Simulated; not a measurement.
# Simulated STM of Fe(100)-c(2x2)-Co surface alloy

What would an STM show on Fe(100)-c(2x2)-Co surface alloy at several biases?

Main program and level: unnamed code; plane-wave DFT, PBE-D3(BJ), built-in PAW, in the first sound run; inputs show where later runs differ.

### 1. Starting point

The cell holds 10 atoms: 9 Fe and 1 Co. Cell: a = 4.059 Å, b = 4.059 Å, c = 23.040 Å, α = 90.0°, β = 90.0°, γ = 90.0°. Vacuum lies along c.

Structure file:

```cif
data_structure
_symmetry_space_group_name_H-M 'P 1'
_symmetry_Int_Tables_number 1
_cell_length_a 4.0588
_cell_length_b 4.0588
_cell_length_c 23.0400
_cell_angle_alpha 90.000
_cell_angle_beta 90.000
_cell_angle_gamma 90.000
_cell_volume 379.56
loop_
_atom_site_label
_atom_site_type_symbol
_atom_site_fract_x
_atom_site_fract_y
_atom_site_fract_z
_atom_site_occupancy
Fe1 Fe 0.00000 0.00000 0.36892 1
Fe2 Fe 0.50000 0.50000 0.36892 1
Fe3 Fe 0.00000 0.50000 0.43121 1
Fe4 Fe 0.50000 0.00000 0.43121 1
Fe5 Fe 0.00000 0.00000 0.49349 1
Fe6 Fe 0.50000 0.50000 0.49349 1
Fe7 Fe 0.00000 0.50000 0.55577 1
Fe8 Fe 0.50000 0.00000 0.55577 1
Fe9 Fe 0.00000 0.00000 0.61806 1
Co10 Co 0.50000 0.50000 0.63108 1
```

### 2. Relaxing the slab

The structure is relaxed first, because levels and dipoles at a surface follow the positions of the outer atoms.

File input.yaml:

```yaml
crystal:
  lattice:
    - [4.058792924, 0.0, 0.0]
    - [0.0, 4.058792924, 0.0]
    - [0.0, 0.0, 23.04]
  atoms:
    - { symbol: Fe, position: [0.0, 0.0, 0.3689236111], spin: 2.5 }
    - { symbol: Fe, position: [0.5, 0.5, 0.3689236111], spin: 2.5 }
    - { symbol: Fe, position: [0.0, 0.5, 0.4312065972], spin: 2.5 }
    - { symbol: Fe, position: [0.5, 0.0, 0.4312065972], spin: 2.5 }
    - { symbol: Fe, position: [0.0, 0.0, 0.4934895833], spin: 2.5 }
    - { symbol: Fe, position: [0.5, 0.5, 0.4934895833], spin: 2.5 }
    - { symbol: Fe, position: [0.0, 0.5, 0.5557725694], spin: 2.5 }
    - { symbol: Fe, position: [0.5, 0.0, 0.5557725694], spin: 2.5 }
    - { symbol: Fe, position: [0.0, 0.0, 0.6180555556], spin: 2.5 }
    - { symbol: Co, position: [0.5, 0.5, 0.6310763889], spin: 2.0 }
magnetization:
  spin_polarized: true
kpoints:
  mp_grid: { grid: [7, 7, 1] }
hamiltonian:
  xc: pbe
  dispersion: d3bj
scf:
  occupations: { method: fermi_dirac, width: 0.1 }
  convergence: { dr2_threshold: 1.0e-08 }
efield:
  axis: 3
  dipole_correction: true
  ramp_position: 0.97
  ramp_width: 0.06
relax:
  f_tol: 0.015
  max_steps: 90
  constraints: [{ sites: [0, 1, 2, 3] }]
output:
  write_potential: true
  write_density: true
  volumetric_format: npy
```

Command:

```
$ dft run input.yaml --threads 4 --pin off --max-ram 6144MiB --backend cpu --events-out ev --progress --plain --runs-dir out
```

Numbers of over 12 decimals in the logs are rounded to 6 here.

Output:

```text
Engine: dft, x86_64-unknown-linux-gnu
Pseudopotentials: kind: paw
Pseudopotential: Fe, paw, valence charge 16, recommended cutoff 420 eV (normal), Fe.paw
Pseudopotential: Co, paw, valence charge 17, recommended cutoff 420 eV (normal), Co.paw
Functional definition: PBE
  parameter kappa = 0.804
  parameter beta = 0.066725
  exchange = pbe_x(kappa = kappa, mu = beta*pi^2/3)
  correlation = pbe_c(beta = beta)
Crystal: 10 atoms, lattice volume = 379.556 Å³
Basis set: ecut = 420 eV, 7453 PW (Γ), exchange–correlation on 60×60×320 points (8 copies of the dense FFT grid, shifted against one another)
Bands: 112, of which v1, the nominal top of the filled ones, is band 81 counted from 1 (80 counted from 0)
Symmetry: 8 space group operations
k-points: 10 of 49
Non-local potential: Fe, projectors of the file, l = 0: 3, l = 1: 2, l = 2: 3, l = 3: 1
Non-local potential: Co, projectors of the file, l = 0: 3, l = 1: 2, l = 2: 3, l = 3: 1
PAW form: soft (Blöchl's): semilocal exchange-correlation on the pseudo side does not see the compensation charge
PAW one-centre angular grid: Fe, 590 points (default); XC on 64 Gauss nodes
PAW one-centre angular grid: Co, 590 points (default); XC on 64 Gauss nodes
Initial density: superposition of atomic densities (neutral atoms: chi_scale 0, normalization atom)
Starting moments: Σ|m| = 24.5 μB on 10 of 10 sites
Initial wavefunctions: pseudopotential atomic-orbital guess
Functional: x = pbe(κ = 0.804, μ = 0.219515), c = pbe(β = 0.066725)
SCF iter   1: F=—  HF=-45445.684950 eV  |F-HF|=—  |Δ(HF+E_count)|=         —  Δρ=4.35e-2 (↑1.82e-2 ↓4.35e-2)  dr2=2.75e1  dr2_m=2.31e0  M=24.763 μB ∫|m|=25.069 μB  β_m=1.00  ethr=3.10e-3  p=0.000 e·Å  D=9.26e-7 V/Å  ΔV_dip=-0.00 eV  dr2_dipole=1.19e-1  V_vac-E_F(+/−)=7.26/7.26 eV  ⟨swp⟩=9.3  Hψ=11140  notcnv=0  defer=86
Mixer restart at iter 1: flushing history
efield: sawtooth ramp at fractional position 0.9700 (set: `efield.ramp_position`, or a place that a band, a saddle search or an elastic batch's reference lends), width 0.0600; the density the first Hamiltonian is built on has a dipole p = 0.000 e·Å; the dipole correction subtracts the counter field D = 9.26e-7 V/Å, which shifts the + side's vacuum level by -0.00 eV against the − side's; the planar-averaged density in the ramp window peaks in size at 9.7e-6 e/Å³
preconditioner: auto → LDOS  [metal: Δε(μ)=0.018 eV  Ē_g=6.260 eV  σ=0.100 eV  W_gap=0.04  n_scr=96 (ndim 8)  ℏωp=17.2 eV  f_vac=0.596  D(μ)=14.33/eV (n_scr^D=122)]
spin=Collinear: LDOS preconditioning applied to the charge; magnetization (m = ρ↑ − ρ↓) channel mixes plain (no charge-response kernel on spin).
SCF iter   2: F=—  HF=-45442.508478 eV  |F-HF|=—  |Δ(HF+E_count)|=    3.18e0  Δρ=1.40e-2 (↑1.40e-2 ↓9.99e-3)  dr2=5.09e0  dr2_m=2.30e-1  M=25.085 μB ∫|m|=25.891 μB  β_m=0.35  ethr=3.10e-3  p=-0.006 e·Å  D=-3.09e-3 V/Å  ΔV_dip=0.07 eV  dr2_dipole=3.24e-2  V_vac-E_F(+/−)=5.70/5.63 eV  ⟨swp⟩=2.9  Hψ=3882  notcnv=0  defer=190
density mixer auto → msr1: a metal under ldos (density of states about μ 2.90 of a free-electron gas's, 96 screened modes)
SCF iter   3: F=—  HF=-45445.244255 eV  |F-HF|=—  |Δ(HF+E_count)|=    2.74e0  Δρ=8.26e-3 (↑8.26e-3 ↓5.13e-3)  dr2=4.18e-1  dr2_m=1.00e-1  M=25.089 μB ∫|m|=26.108 μB  β_m=0.45  ethr=3.10e-3  p=-0.011 e·Å  D=-5.26e-3 V/Å  ΔV_dip=0.12 eV  dr2_dipole=1.38e-4  V_vac-E_F(+/−)=4.67/4.55 eV  ⟨swp⟩=2.5  Hψ=3066  notcnv=0  defer=176
SCF iter   4: F=—  HF=-45447.048608 eV  |F-HF|=—  |Δ(HF+E_count)|=    1.80e0  Δρ=5.15e-3 (↑5.15e-3 ↓4.72e-3)  dr2=7.08e-2  dr2_m=6.55e-2  M=25.263 μB ∫|m|=26.367 μB  β_m=0.66  ethr=2.59e-4  p=-0.012 e·Å  D=-5.61e-3 V/Å  ΔV_dip=0.13 eV  dr2_dipole=3.47e-3  V_vac-E_F(+/−)=4.16/4.03 eV  ⟨swp⟩=2.5  Hψ=3599  notcnv=0  defer=176
SCF iter   5: F=—  HF=-45447.646828 eV  |F-HF|=—  |Δ(HF+E_count)|=         —  Δρ=4.51e-3 (↑4.46e-3 ↓4.51e-3)  dr2=4.81e-2  dr2_m=6.44e-2  M=25.678 μB ∫|m|=26.824 μB  β_m=0.66  ethr=4.40e-5  p=-0.011 e·Å  D=-5.18e-3 V/Å  ΔV_dip=0.12 eV  dr2_dipole=8.04e-3  V_vac-E_F(+/−)=4.02/3.90 eV  ⟨swp⟩=2.5  Hψ=4609  notcnv=0  defer=169
SCF iter   6: F=—  HF=-45447.655701 eV  |F-HF|=—  |Δ(HF+E_count)|=   8.87e-3  Δρ=1.62e-3 (↑1.62e-3 ↓1.40e-3)  dr2=4.40e-3  dr2_m=6.74e-3  M=25.659 μB ∫|m|=26.848 μB  β_m=0.77  ethr=2.99e-5  p=-0.013 e·Å  D=-6.02e-3 V/Å  ΔV_dip=0.14 eV  dr2_dipole=3.86e-4  V_vac-E_F(+/−)=3.95/3.81 eV  ⟨swp⟩=2.0  Hψ=3472  notcnv=0  defer=167
SCF iter   7: F=—  HF=-45447.660303 eV  |F-HF|=—  |Δ(HF+E_count)|=   4.60e-3  Δρ=1.20e-3 (↑1.20e-3 ↓7.81e-4)  dr2=8.77e-3  dr2_m=1.41e-3  M=25.690 μB ∫|m|=26.892 μB  β_m=0.66  ethr=2.73e-6  p=-0.011 e·Å  D=-5.35e-3 V/Å  ΔV_dip=0.12 eV  dr2_dipole=7.74e-4  V_vac-E_F(+/−)=3.94/3.81 eV  ⟨swp⟩=3.1  Hψ=4899  notcnv=0  defer=167
SCF iter   8: F=—  HF=-45447.658442 eV  |F-HF|=—  |Δ(HF+E_count)|=   1.86e-3  Δρ=4.15e-4 (↑4.15e-4 ↓3.52e-4)  dr2=8.24e-4  dr2_m=2.80e-4  M=25.686 μB ∫|m|=26.891 μB  β_m=0.60  ethr=2.73e-6  p=-0.011 e·Å  D=-5.44e-3 V/Å  ΔV_dip=0.13 eV  dr2_dipole=6.33e-5  V_vac-E_F(+/−)=3.94/3.82 eV  ⟨swp⟩=2.1  Hψ=4151  notcnv=0  defer=167
SCF iter   9: F=—  HF=-45447.658371 eV  |F-HF|=—  |Δ(HF+E_count)|=   7.16e-5  Δρ=1.27e-4 (↑1.27e-4 ↓1.12e-4)  dr2=1.18e-4  dr2_m=1.69e-5  M=25.688 μB ∫|m|=26.895 μB  β_m=0.69  ethr=5.12e-7  p=-0.011 e·Å  D=-5.16e-3 V/Å  ΔV_dip=0.12 eV  dr2_dipole=1.16e-5  V_vac-E_F(+/−)=3.94/3.82 eV  ⟨swp⟩=3.1  Hψ=4088  notcnv=0  defer=167
SCF iter  10: F=—  HF=-45447.658444 eV  |F-HF|=—  |Δ(HF+E_count)|=   7.32e-5  Δρ=6.68e-5 (↑5.97e-5 ↓6.68e-5)  dr2=2.88e-5  dr2_m=4.96e-6  M=25.690 μB ∫|m|=26.897 μB  β_m=0.76  ethr=7.31e-8  p=-0.011 e·Å  D=-5.03e-3 V/Å  ΔV_dip=0.12 eV  dr2_dipole=4.00e-7  V_vac-E_F(+/−)=3.94/3.82 eV  ⟨swp⟩=2.0  Hψ=3021  notcnv=0  defer=167
SCF iter  11: F=—  HF=-45447.658477 eV  |F-HF|=—  |Δ(HF+E_count)|=   3.28e-5  Δρ=9.73e-5 (↑9.73e-5 ↓4.87e-5)  dr2=4.73e-5  dr2_m=3.85e-6  M=25.693 μB ∫|m|=26.900 μB  β_m=0.56  ethr=1.79e-8  p=-0.010 e·Å  D=-4.90e-3 V/Å  ΔV_dip=0.11 eV  dr2_dipole=3.18e-7  V_vac-E_F(+/−)=3.94/3.83 eV  ⟨swp⟩=2.5  Hψ=3988  notcnv=0  defer=167
SCF iter  12: F=—  HF=-45447.658463 eV  |F-HF|=—  |Δ(HF+E_count)|=   1.39e-5  Δρ=2.01e-5 (↑1.26e-5 ↓2.01e-5)  dr2=1.00e-6  dr2_m=6.68e-7  M=25.691 μB ∫|m|=26.898 μB  β_m=0.78  ethr=1.79e-8  p=-0.010 e·Å  D=-4.90e-3 V/Å  ΔV_dip=0.11 eV  dr2_dipole=2.10e-7  V_vac-E_F(+/−)=3.94/3.83 eV  ⟨swp⟩=3.0  Hψ=4734  notcnv=0  defer=167
[...]
density mixer auto → msr1: a metal under ldos (density of states about μ 2.53 of a free-electron gas's, 96 screened modes)
SCF iter   3: F=—  HF=-45448.317010 eV  |F-HF|=—  |Δ(HF+E_count)|=   4.93e-8  Δρ=4.87e-6 (↑4.87e-6 ↓2.53e-6)  dr2=5.80e-8  dr2_m=1.22e-8  M=25.498 μB ∫|m|=26.686 μB  β_m=0.56  ethr=1.40e-10  p=-0.013 e·Å  D=-6.03e-3 V/Å  ΔV_dip=0.14 eV  dr2_dipole=6.81e-10  V_vac-E_F(+/−)=3.95/3.81 eV  ⟨swp⟩=2.0  Hψ=2871  notcnv=0  defer=174
SCF iter   4: F=—  HF=-45448.317010 eV  |F-HF|=—  |Δ(HF+E_count)|=   3.76e-8  Δρ=1.08e-6 (↑5.51e-7 ↓1.08e-6)  dr2=1.21e-8  dr2_m=9.56e-10  M=25.498 μB ∫|m|=26.686 μB  β_m=0.60  ethr=3.60e-11  p=-0.013 e·Å  D=-6.03e-3 V/Å  ΔV_dip=0.14 eV  dr2_dipole=3.48e-9  V_vac-E_F(+/−)=3.95/3.81 eV  ⟨swp⟩=2.0  Hψ=3785  notcnv=0  defer=174
SCF iter   5: F=—  HF=-45448.317010 eV  |F-HF|=—  |Δ(HF+E_count)|=   9.17e-9  Δρ=5.98e-7 (↑5.98e-7 ↓5.32e-7)  dr2=6.36e-10  dr2_m=7.86e-10  M=25.498 μB ∫|m|=26.686 μB  β_m=0.80  ethr=7.54e-12  p=-0.013 e·Å  D=-6.03e-3 V/Å  ΔV_dip=0.14 eV  dr2_dipole=7.93e-11  V_vac-E_F(+/−)=3.95/3.81 eV  ⟨swp⟩=2.0  Hψ=3108  notcnv=0  defer=174
SCF iter   6: F=—  HF=-45448.317010 eV  |F-HF|=—  |Δ(HF+E_count)|=   6.12e-9  Δρ=9.03e-7 (↑4.06e-7 ↓9.03e-7)  dr2=1.30e-8  dr2_m=2.80e-10  M=25.498 μB ∫|m|=26.686 μB  β_m=0.72  ethr=1.00e-12  p=-0.013 e·Å  D=-6.03e-3 V/Å  ΔV_dip=0.14 eV  dr2_dipole=3.24e-9  V_vac-E_F(+/−)=3.95/3.81 eV  ⟨swp⟩=2.8  Hψ=3953  notcnv=0  defer=174
SCF iter   7: F=-45448.317010 eV  HF=-45448.317010 eV  |F-HF|=1.51e-9  |Δ(HF+E_count)|=  1.75e-10  Δρ=2.49e-7 (↑2.49e-7 ↓2.24e-7)  dr2=1.23e-9  dr2_m=4.02e-11  M=25.498 μB ∫|m|=26.686 μB  ethr=1.00e-12  p=-0.013 e·Å  D=-6.03e-3 V/Å  ΔV_dip=0.14 eV  dr2_dipole=2.51e-10  V_vac-E_F(+/−)=3.95/3.81 eV  ⟨swp⟩=6.0  Hψ=11802  notcnv=0
WARN: dispersion: an atom stands within reach of a switch of its C6 between two reference coordination numbers of its element: through that C6 alone, e_disp changes by 0.025 eV or more while the distances to its neighbours run over a stretch of 0.05 Å that contains this geometry (sites counted from 0 in the run's list of atoms or, in a supercell that it derives, in that cell's: here a list of 10) — site 0 (Fe): coordination number 5.333 (about 4.85 to 5.82 with every neighbour 0.05 Å farther or nearer), switch near 5.393 between the references 1.648 (weight 0.97) and 9.138 (weight 0.03), e_disp changing by some 0.15 eV; [rest of the remark cut]
SCF 15 converged in 7 iterations: F = -45448.317010 eV  dr2 = 1.23e-9
relax step  15: F+E_penalty+E_count = -45448.31701006 eV  Δ(F+E_penalty+E_count) = -6.294e-6 eV  max|allowed force component| = 1.720e-3 eV/Å  Δτ_max = 0.0005 Å  (7 SCF iters, accepted)
NSCF: frozen V_eff on 10 k-points
the band table was solved once a step of the walk had ended and its energy, with any forces and stress, was formed, with the checks that follow a solve (11781 applications of the Hamiltonian). They found nothing against the state; the energy, forces and stress were not computed again (output.eigenvalues in the input reference)
WARN: The output density's exchange-correlation potential varies sharply where the density is thin. Do not read a vacuum level from v_tot or v_xc, or from such a field of the output density. On a cell that repeats whose density bears no net charge and no dipole along the vacuum's axis use v_es (v_loc + v_h of the components); under efield.dipole_correction with no amplitude use v_es + v_field, which holds any externa [...]
dispersion: the relaxed geometry stands within reach of a switch of an atom's C6, across which e_disp changes (each atom's share, over what another start of this relaxation can change, on this fixed cell, each atom moved by 0.025 Å at the most, and none along a coordinate that relax.constraints holds: site 1 (Fe), some 0.04 eV, crossed with nearer neighbours; site 8 (Fe), some 0.15 eV, crossed with nearer neighbours; site 9 (Co), some 0.05 eV, crossed with nearer neighbours; some 0.23 eV in sum): a start on the other side of the switch can end at another minimum, lower or higher, and the walk did not compare the two: [rest of the remark cut]
SCF converged after 7 iterations
Magnetization: 25.4981 μB (93.2491 up, 67.7509 down)
Absolute magnetization: 26.6875 μB (∫|ρ↑−ρ↓|, with the PAW one-centre terms)
Spin contamination: 0.4654 ħ² per cell (⟨S²⟩ above its minimum at these occupations)
Per-site moments (μB) at R_I (Å): [(2.959405, 1.025266), (2.963516, 1.025266), (2.403406, 1.025266), (2.403406, 1.025266), (2.529848, 1.022813), (2.507175, 1.025912), (2.405366, 0.994482), (2.405366, 0.994482), (2.915710, 1.012281), (1.895039, 0.994482)]
Free energy (F): -45448.317010 eV
Harris-Foulkes:  -45448.317010 eV  (|F-HF|=1.51e-9)
Internal energy: -45447.955204 eV  (E = F + TS)
E sigma→0 (E₀):  -45448.136107 eV
Entropy (-TS):   -0.361807 eV (-36.181 meV/atom)
Fermi energy:    2.972188 eV
Dipole field:    D = -0.006045 V/Å  (p = -0.012679 e·Å, saw-weighted, corrected)
Work function:   Φ+ = 3.9495 eV   Φ− = 3.8102 eV
Levels:          The Fermi level and band energies are counted from a zero that moves with the ramp; work functions are not
--- Per-component energies (eV) ---
  E_band       = -4660.125094
  E_kinetic    = 3581.926049
  E_local      = -285230.702805  (includes V_loc(G=0)·N_el)
  E_nonlocal   = 2453.296883
  E_hartree    = 139648.365330
  E_xc         = -1204.507121
  E_vxc        = -1550.202614  (∫ρ·V_xc dr)
  E_paw        = -13831.830830  (= ΣΔE_a)
  E_vpaw       = -3211.047266  (= ΣTr[D̂ρ^β])
  E_aug_tail   = 0.007335  (compensation charges beyond the density's cutoff)
  E_efield     = 0.000038  (sawtooth field / dipole correction)
  E_vefield    = -0.131864  (∫n·V_field dr)
  E_ewald      = 109138.333861
  E_disp       = -2.843944  (pairwise vdW)
  E_smearing   = -0.361807  (= −TS)
  E_closure    = 0.000000  (closes the sum)
  Σ components = -45448.317010   (vs F -45448.317010, Δ=0.00e0)
--- Forces (eV/Å), atoms counted from 1 ---
  atom   1  Fe     0.00000000     0.00000000    -0.14429060
  atom   2  Fe     0.00000000     0.00000000    -1.20588594
  atom   3  Fe    -0.00000000     0.00000000     0.67436420
  atom   4  Fe     0.00000000     0.00000000     0.67436420
  atom   5  Fe    -0.00000000     0.00000000     0.00128241
  atom   6  Fe     0.00000000     0.00000000     0.00171964
  atom   7  Fe     0.00000000     0.00000000    -0.00091100
  atom   8  Fe     0.00000000     0.00000000    -0.00091100
  atom   9  Fe    -0.00000000     0.00000000    -0.00003917
  atom  10  Co    -0.00000000     0.00000000     0.00033640
  max |Σ_I F_I| component: 2.91e-5 eV/Å
--- Band table (eV; the first three rows and the last of 20) ---
  k-point 0 ↑: bands = [... 77 lower, 1.6061, 1.6061, 1.6319, 1.8397, 1.8415, 1.9207, 1.9325, 1.9475, ... 27 higher]
  k-point 1 ↑: bands = [... 77 lower, 1.5311, 1.6440, 1.7935, 1.8105, 1.8297, 1.8610, 1.8744, 1.9016, ... 27 higher]
  k-point 2 ↑: bands = [... 77 lower, 1.5010, 1.6183, 1.7063, 1.7339, 1.7790, 1.8120, 1.8432, 1.8454, ... 27 higher]
  k-point 9 ↓: bands = [... 77 lower, 4.0498, 4.1608, 4.2444, 4.2616, 4.2787, 4.3400, 4.4236, 4.5931, ... 27 higher]
--- Relaxed structure (15 steps of the walk, 12 accepted, 0 SCFs on fresh bases) ---
  F+E_penalty+E_count = -45448.31701006 eV   max|allowed force component| = 1.720e-3 eV/Å
  atoms:
    - { symbol: Fe, position: [0.0, 0.0, 0.3689236111] }
    - { symbol: Fe, position: [0.5, 0.5, 0.3689236111] }
    - { symbol: Fe, position: [0.0, 0.5, 0.4312065972] }
    - { symbol: Fe, position: [0.5, 0.0, 0.4312065972] }
    - { symbol: Fe, position: [0, 0.0, 0.495049] }
    - { symbol: Fe, position: [0.5, 0.5, 0.494484] }
    - { symbol: Fe, position: [0, 0.5, 0.556884] }
    - { symbol: Fe, position: [0.5, 0.0, 0.556884] }
    - { symbol: Fe, position: [0, 0.0, 0.616770] }
    - { symbol: Co, position: [0.5, 0.5, 0.613372] }
```

Elapsed: 6.9 min, on 4 threads of AMD EPYC 7R43, shared host; peak memory 1.5 GiB.

Relaxation path:

| step | energy less that of the first step (eV) | largest force component (eV/Å) |
| --- | --- | --- |
| 1 | 0.0000 | 2.6666 |
| 2 | -0.3667 | 1.1351 |
| 3 | -0.5115 | 1.1829 |
| 4 | -0.6190 | 0.3385 |
| 5 | -0.6021 | 1.3002 |
| 6 | -0.6240 | 0.2062 |
| 7 | -0.6074 | 1.3019 |
| 8 | -0.6255 | 0.0949 |
| 9 | -0.6555 | 0.4125 |
| 10 | -0.6479 | 1.1406 |
| 11 | -0.6582 | 0.0974 |
| 12 | -0.6584 | 0.1104 |
| 13 | -0.6585 | 0.0291 |
| 14 | -0.6585 | 0.0173 |
| 15 | -0.6585 | 0.0017 |

Relaxation steps 5, 7, 10 were tried and not accepted.

The run keeps the 8 symmetry operations that it works with, so distortions that break them were not tested.

The atoms that moved most (Å):

```
atom     dx     dy      dz  length
Co10  0.000  0.000  -0.408   0.408
 Fe5  0.000  0.000   0.036   0.036
 Fe9  0.000  0.000  -0.030   0.030
 Fe7  0.000  0.000   0.026   0.026
 Fe8  0.000  0.000   0.026   0.026
 Fe6  0.000  0.000   0.023   0.023
```

Final coordinates:

```cif
data_structure
_symmetry_space_group_name_H-M 'P 1'
_symmetry_Int_Tables_number 1
_cell_length_a 4.0588
_cell_length_b 4.0588
_cell_length_c 23.0400
_cell_angle_alpha 90.000
_cell_angle_beta 90.000
_cell_angle_gamma 90.000
_cell_volume 379.56
loop_
_atom_site_label
_atom_site_type_symbol
_atom_site_fract_x
_atom_site_fract_y
_atom_site_fract_z
_atom_site_occupancy
Fe1 Fe 0.00000 0.00000 0.36892 1
Fe2 Fe 0.50000 0.50000 0.36892 1
Fe3 Fe 0.00000 0.50000 0.43121 1
Fe4 Fe 0.50000 0.00000 0.43121 1
Fe5 Fe 0.00000 0.00000 0.49505 1
Fe6 Fe 0.50000 0.50000 0.49448 1
Fe7 Fe 0.00000 0.50000 0.55688 1
Fe8 Fe 0.50000 0.00000 0.55688 1
Fe9 Fe 0.00000 0.00000 0.61677 1
Co10 Co 0.50000 0.50000 0.61337 1
```

Numbers from this step:

```
energy at zero smearing        : -45448.1361 eV
total moment                   : 25.50 μB
work function, upper face      : 3.949 eV
work function, lower face      : 3.810 eV
dipole along the normal        : -0.01268 e·Å
step between the vacuum levels : 0.1393 eV
```

Site moment by atom:

```
atom  site moment (μB)
 Fe1              2.96
 Fe2              2.96
 Fe3              2.40
 Fe4              2.40
 Fe5              2.53
 Fe6              2.51
 Fe7              2.41
 Fe8              2.41
 Fe9              2.92
Co10              1.90
```

The relaxation took 15 steps and lowered the energy by 0.66 eV; the largest force on the free atoms ends at 0.0017 eV/Å.

The work function of the upper face is 3.95 eV.

[end of part 1 of 4]

[Logs are printed without paths, hosts, clocks, repeated set-up lines and the standing remarks that a program may print on its own settings, such as how far it seeks lower states.]

[Hosts, paths, dates, database ids (printed as entryN), source tags and the programs' standing remarks are cut or masked in the printed files.]
